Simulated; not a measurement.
# Band gap of WSeTe/WSeTe (multilayer of trigonal-prismatic sheets) from density functionals to GW

Aim: the gap of WSeTe/WSeTe (multilayer of trigonal-prismatic sheets) at several levels of theory on one structure, with the time that each takes.

Method: density functionals, hybrids and G0W0, plane waves, PAW.

Report form: the programs' logs are mostly left out.

### 1. The structure

The cell holds 6 atoms: 2 W, 2 Se and 2 Te. Its edges and angles: a = 3.338 Å, b = 3.338 Å, c = 43.100 Å, α = 90.0°, β = 90.0°, γ = 120.0°. Regions: layer 1 (WSeTe), 3 atoms (1 W, 1 Se and 1 Te); layer 2 (WSeTe), 3 atoms (1 W, 1 Se and 1 Te). Vacuum lies along c.

The structure was relaxed with PBEsol-D3(BJ). At the settings of the band run the largest force is still 0.12 eV/Å. The runs that relaxed it are not among those shown. Spin-orbit coupling is left out unless a step names it. The Coulomb interaction is cut off across the vacuum.

The logs state that the PAW files were generated under PBE.

### 2. PBEsol on the 6×6×1 mesh

Levels along a band path and on the mesh show where this functional puts the band edges.

This step: DFT, PBEsol, plane waves, PAW; PAW set soft_1.

Contents of input.yaml:

```yaml
crystal:
  lattice:
    - [3.3381685481, 0.0, 0.0]
    - [-1.6690842741, 2.8909387648, 0.0]
    - [0.0, 0.0, 43.1]
  atoms:
    - { symbol: W, position: [0.3333333333, 0.6666666667, 0.4280270667] }
    - { symbol: Se, position: [0.6666666667, 0.3333333333, 0.4658716823] }
    - { symbol: Te, position: [0.6666666667, 0.3333333333, 0.3844473723] }
    - { symbol: W, position: [0.6666666667, 0.3333333333, 0.5777427497] }
    - { symbol: Se, position: [0.3333333333, 0.6666666667, 0.6155526277] }
    - { symbol: Te, position: [0.3333333333, 0.6666666667, 0.5340792622] }
  periodic: [true, true, false]
kpoints:
  mp_grid: { grid: [6, 6, 1] }
  band_path:
    path:
      - [0, 0, 0]
      - [0.5, 0, 0]
      - [0.3333333333333, 0.3333333333333, 0]
      - [0, 0, 0]
    npoints: 10
hamiltonian:
  xc: pbesol
  pseudopotentials: { kind: paw, paw: { folder: soft_1 }, xc_functional: pbe }
scf:
  occupations: { method: fermi_dirac, width: 0.02 }
  n_extra_bands: 6
output:
  eigenvalues: true
  forces: true
  stress: true
  write_density: true
  write_potential: true
  elf: true
  volumetric_format: npy
```

Command:

```bash
$ dft run input.yaml --threads 4 --pin off --max-ram 17510MiB --backend cpu --events-out ev --progress --plain --runs-dir out
```

The job ended after 18 s (4 threads of Arm Neoverse V1, shared host; peak memory 1.1 GiB).

Numbers from this step:

* filled bands: 46
* gap: 0.8185 eV
* valence top at: Γ
* conduction bottom at: k = (0.200, 0.200, 0.000)
* least direct gap: 1.161 eV
* cell height: 43.1 Å
* thickness between outer atoms: 9.961 Å
* ionisation potential (top face): 5.264 eV
* electron affinity (top face): 4.446 eV

Over mesh and path the gap is 0.819 eV, from k = Γ to k = (0.200, 0.200, 0.000). The least direct gap found is 1.161 eV, at k = (0.333, 0.333, 0.000). On the 6×6×1 mesh alone the same run gives 0.875 eV, so that mesh misses an edge of PBEsol: 0.875 − 0.819 = +0.056 eV. The program's warnings for this run: xc potential rough in thin density.

### 3. PBEsol+SOC on the 6×6×1 mesh

This run has two-component orbitals with spin-orbit coupling.

This step: DFT, PBEsol with spin-orbit coupling, plane waves, PAW; PAW set soft_1.

input.yaml, the sections that differ from step 2:

```yaml
kpoints:
  mp_grid: { grid: [6, 6, 1] }
  band_path:
    path:
      - [0.0, 0.0, 0.0]
      - [0.5, 0.0, 0.0]
      - [0.3333333333, 0.3333333333, 0.0]
      - [0.2, 0.2, 0.0]
    npoints: 1
hamiltonian:
  xc: pbesol
  pseudopotentials: { kind: paw_fr, paw: { folder: soft_1 }, xc_functional: pbe }
scf:
  occupations: { method: fermi_dirac, width: 0.02 }
  n_extra_bands: 12
magnetization:
  noncollinear: true
  spin_orbit: true
# crystal, output: as in step 2
```

It took 67 s on 4 threads; peak memory 3.2 GiB.

This step gave:

| Quantity | Value |
| --- | --- |
| gap | 0.6232 eV |
| valence top at | K |
| conduction bottom at | k = (0.200, 0.200, 0.000) |
| least direct gap | 0.8814 eV |
| cell height | 43.1 Å |
| thickness between outer atoms | 9.961 Å |
| ionisation potential (top face) | 5.135 eV |
| electron affinity (top face) | 4.512 eV |

Over mesh and listed points the gap is 0.623 eV, from k = (0.333, 0.333, 0.000) to k = (0.200, 0.200, 0.000). The least direct gap found is 0.881 eV, at k = (0.333, 0.333, 0.000). PBEsol+SOC against PBEsol: 0.623 − 0.819 = −0.196 eV. Mesh, set of files and cutoff are the same, but the valence top lies at another k point, so this need not be the shift of one pair of states. The spin-orbit run sees mesh and listed points alone, so its gap is an upper bound: the coupling can move an edge off these points, the more so as this crystal has no centre of inversion, and the change over the zone, its sign included where it is small, is not known. The program's warnings for this run: xc potential rough in thin density.

### 4. HSE06 on the 6×6×1 mesh

HSE06 mixes in a quarter of exact exchange at short range.

This step: DFT, HSE06, plane waves, PAW; PAW set soft_1.

input.yaml, the sections that differ from step 3:

```yaml
hamiltonian:
  xc: hse06
  pseudopotentials: { kind: paw, paw: { folder: soft_1 } }
scf:
  occupations: { method: fixed }
  n_extra_bands: 6
output:
  eigenvalues: true
# crystal, kpoints: as in step 3
# magnetization: removed
```

Run time: 3.6 min. Hardware: 4 threads; peak memory 7.6 GiB.

Numbers from this step:

```yaml
gap: 1.209 eV
valence_top_at: Γ
conduction_bottom_at: k = (0.200, 0.200, 0.000)
least_direct_gap: 1.512 eV
ionisation_potential_top_face: 5.639 eV
electron_affinity_top_face: 4.430 eV
exact_exchange_fraction: 0.25
```

Over mesh and listed points the gap is 1.209 eV, from k = Γ to k = (0.200, 0.200, 0.000). The least direct gap found is 1.512 eV, at k = (0.333, 0.333, 0.000). On the 6×6×1 mesh alone the same run gives 1.273 eV, so that mesh misses an edge of HSE06: 1.273 − 1.209 = +0.064 eV. HSE06 against PBEsol: 1.209 − 0.819 = +0.390 eV, with the same mesh, files and cutoff, and both edges at the same k points. The program's warnings for this run: metallic iterate.

### 5. G0W0@PBEsol, 6×6×1 mesh, 494 empty bands, screening to 65 eV, PAW set soft_1 files

G0W0 replaces the xc potential by a self-energy built once from the orbitals of the start. Levels are corrected in the window of bands that the input names, at points of the mesh.

This step: G0W0 on PBEsol, plane waves, PAW; PAW set soft_1.

Changes to input.yaml since step 4:

```diff
@@ -15,16 +15,13 @@
   mp_grid: { grid: [6, 6, 1] }
-  band_path:
-    path:
-      - [0.0, 0.0, 0.0]
-      - [0.5, 0.0, 0.0]
-      - [0.3333333333, 0.3333333333, 0.0]
-      - [0.2, 0.2, 0.0]
-    npoints: 1
 hamiltonian:
-  xc: hse06
-  pseudopotentials: { kind: paw, paw: { folder: soft_1 } }
+  xc: pbesol
+  pseudopotentials: { kind: paw, paw: { folder: soft_1 }, xc_functional: pbe }
 scf:
   occupations: { method: fixed }
-  n_extra_bands: 6
-output:
-  eigenvalues: true
+  convergence: { dr2_threshold: 1.0e-10 }
+gw:
+  n_empty_bands: 494
+  ecut_chi: 65.0
+  qp_bands: [v2, c2]
+  qp_kpoints: band_edges
+  screening: { model: contour_deformation }
```

Run time: 13 min. Hardware: 4 threads; peak memory 5.9 GiB.

Numbers from this step:

| Property | Result |
| --- | --- |
| bands summed | 540 |
| plane waves in the screening matrix | 489 |
| G0W0 gap over the corrected points | 1.249 eV |
| k of the valence top | 0, 0, 0 |
| k of the conduction bottom | 0.1667, 0.1667, 0 |
| starting gap on the mesh | 0.8746 eV |
| Z at the valence top | 0.7453 |
| Z at the conduction bottom | 0.7498 |
| least direct G0W0 gap over the corrected points | 1.686 eV |

Over all 7 irreducible mesh points the G0W0 gap is 1.249 eV, from k = Γ to k = (0.167, 0.167, 0.000). The PBEsol gap of this run on the mesh is 0.875 eV. The two states that bound the G0W0 gap lie that far apart at the start, so the correction of the gap is 1.249 − 0.875 = +0.374 eV. The program's warnings for this run: metallic iterate.

### 6. All levels together

Each gap is the least one over the points named; times are wall times on shared hosts, not benchmarks. A G0W0 time includes the run's own self-consistent start. Runs with listed points see these and the mesh alone, so an edge that moves elsewhere is missed. Rows marked * are further runs, not shown as steps, whose inputs differ from the G0W0 step on the same start in the columns given; solver thresholds can differ too.

```csv
level,mesh,"files, cutoff","bands summed, screening",points,gap (eV),valence top,conduction bottom,least direct gap (eV),time
PBEsol,6×6×1,"soft_1 PAW, 420 eV",-,mesh and path,0.819,Γ,"(0.200, 0.200, 0.000)",1.161,18 s
PBEsol+SOC,6×6×1,"soft_1 PAW, 420 eV",-,mesh and listed points,0.623,"(0.333, 0.333, 0.000)","(0.200, 0.200, 0.000)",0.881,67 s
HSE06,6×6×1,"soft_1 PAW, 420 eV",-,mesh and listed points,1.209,Γ,"(0.200, 0.200, 0.000)",1.512,3.6 min
G0W0@PBEsol*,6×6×1,"soft_1 PAW, 420 eV","250, 36 eV",all 7 irreducible mesh points,1.201,Γ,"(0.167, 0.167, 0.000)",1.714,2.5 min
G0W0@PBEsol,6×6×1,"soft_1 PAW, 420 eV","540, 65 eV",all 7 irreducible mesh points,1.249,Γ,"(0.167, 0.167, 0.000)",1.686,13 min
```

### 7. Outcome

| Item | Value |
| --- | --- |
| PBEsol, over mesh and path | 0.819 eV |
| PBEsol+SOC, over mesh and listed points | 0.623 eV |
| HSE06, over mesh and listed points | 1.209 eV |
| G0W0@PBEsol (540 bands, 6×6×1), over all 7 irreducible mesh points | 1.249 eV |
| known limits | finite bands, screening cutoff and k mesh; no spin-orbit coupling in G0W0; screening cutoff under 40 eV in some runs |

The rows run from 0.623 eV (PBEsol+SOC) to 1.249 eV (G0W0@PBEsol (540 bands, 6×6×1)). They differ in bands and screening cutoff of G0W0 and the points over which the gap was sought as well as in level, so only pairs that share these are like for like. HSE06 against PBEsol: 1.209 − 0.819 = +0.390 eV, with the same mesh, files and cutoff, and both edges at the same k points. G0W0@PBEsol (540 bands, 6×6×1) moves the gap of its own start on the mesh by 1.249 − 0.875 = +0.374 eV, between the same two levels. Over mesh and path, PBEsol puts the conduction bottom at k = (0.200, 0.200, 0.000), where no G0W0 correction was computed. The G0W0 gap over the whole zone is therefore not known from this run; at its settings it can only be equal to or under the 1.249 eV found, and no correction is carried over from another point. For the start itself the gap is 0.819 eV over mesh and path and 0.875 eV on the mesh of the G0W0 run. What spin-orbit coupling does to the G0W0 levels was not computed, so no sum with the G0W0 gap is formed. For G0W0@PBEsol: from 250 bands and 36 eV to 540 bands and 65 eV the gap moves by 1.249 − 1.201 = +0.048 eV; bands and screening cutoff rise together, so their parts are not told apart. Two runs can't test a law of convergence, so the limit is not known. For G0W0@PBEsol (540 bands, 6×6×1): the program's warnings for this run: metallic iterate. For the further run with 250 bands on the 6×6×1 mesh, the program warns: metallic iterate. The G0W0 runs are scalar-relativistic. No pair of G0W0 runs that differ in the mesh alone is shown (6×6×1 is a supercell whose nearest images lie 20 Å apart), so the error from the mesh is not known here. G0W0 is shown with one set of atomic data (soft_1 PAW), so the error from the files is not known here. A screening cutoff under 40 eV is crude: G0W0@PBEsol with 250 bands at 36 eV.

[Paths, hosts, dates, memory and timing lines, banners, echoed tables and standing remarks are left out of the program output.]

[Logs are printed without paths, hosts, clocks, repeated set-up lines and the standing remarks that a program may print on its own settings, such as how far it seeks lower states.]

[Runs of the session that timed out or met a known fault of the program may be left out.]

[Cells called generated may have been cut or substituted from an entry of the Crystallography Open Database or the Materials Project.]

[Hosts, paths, dates, database ids (printed as entryN), source tags and the programs' standing remarks are cut or masked in the printed files.]
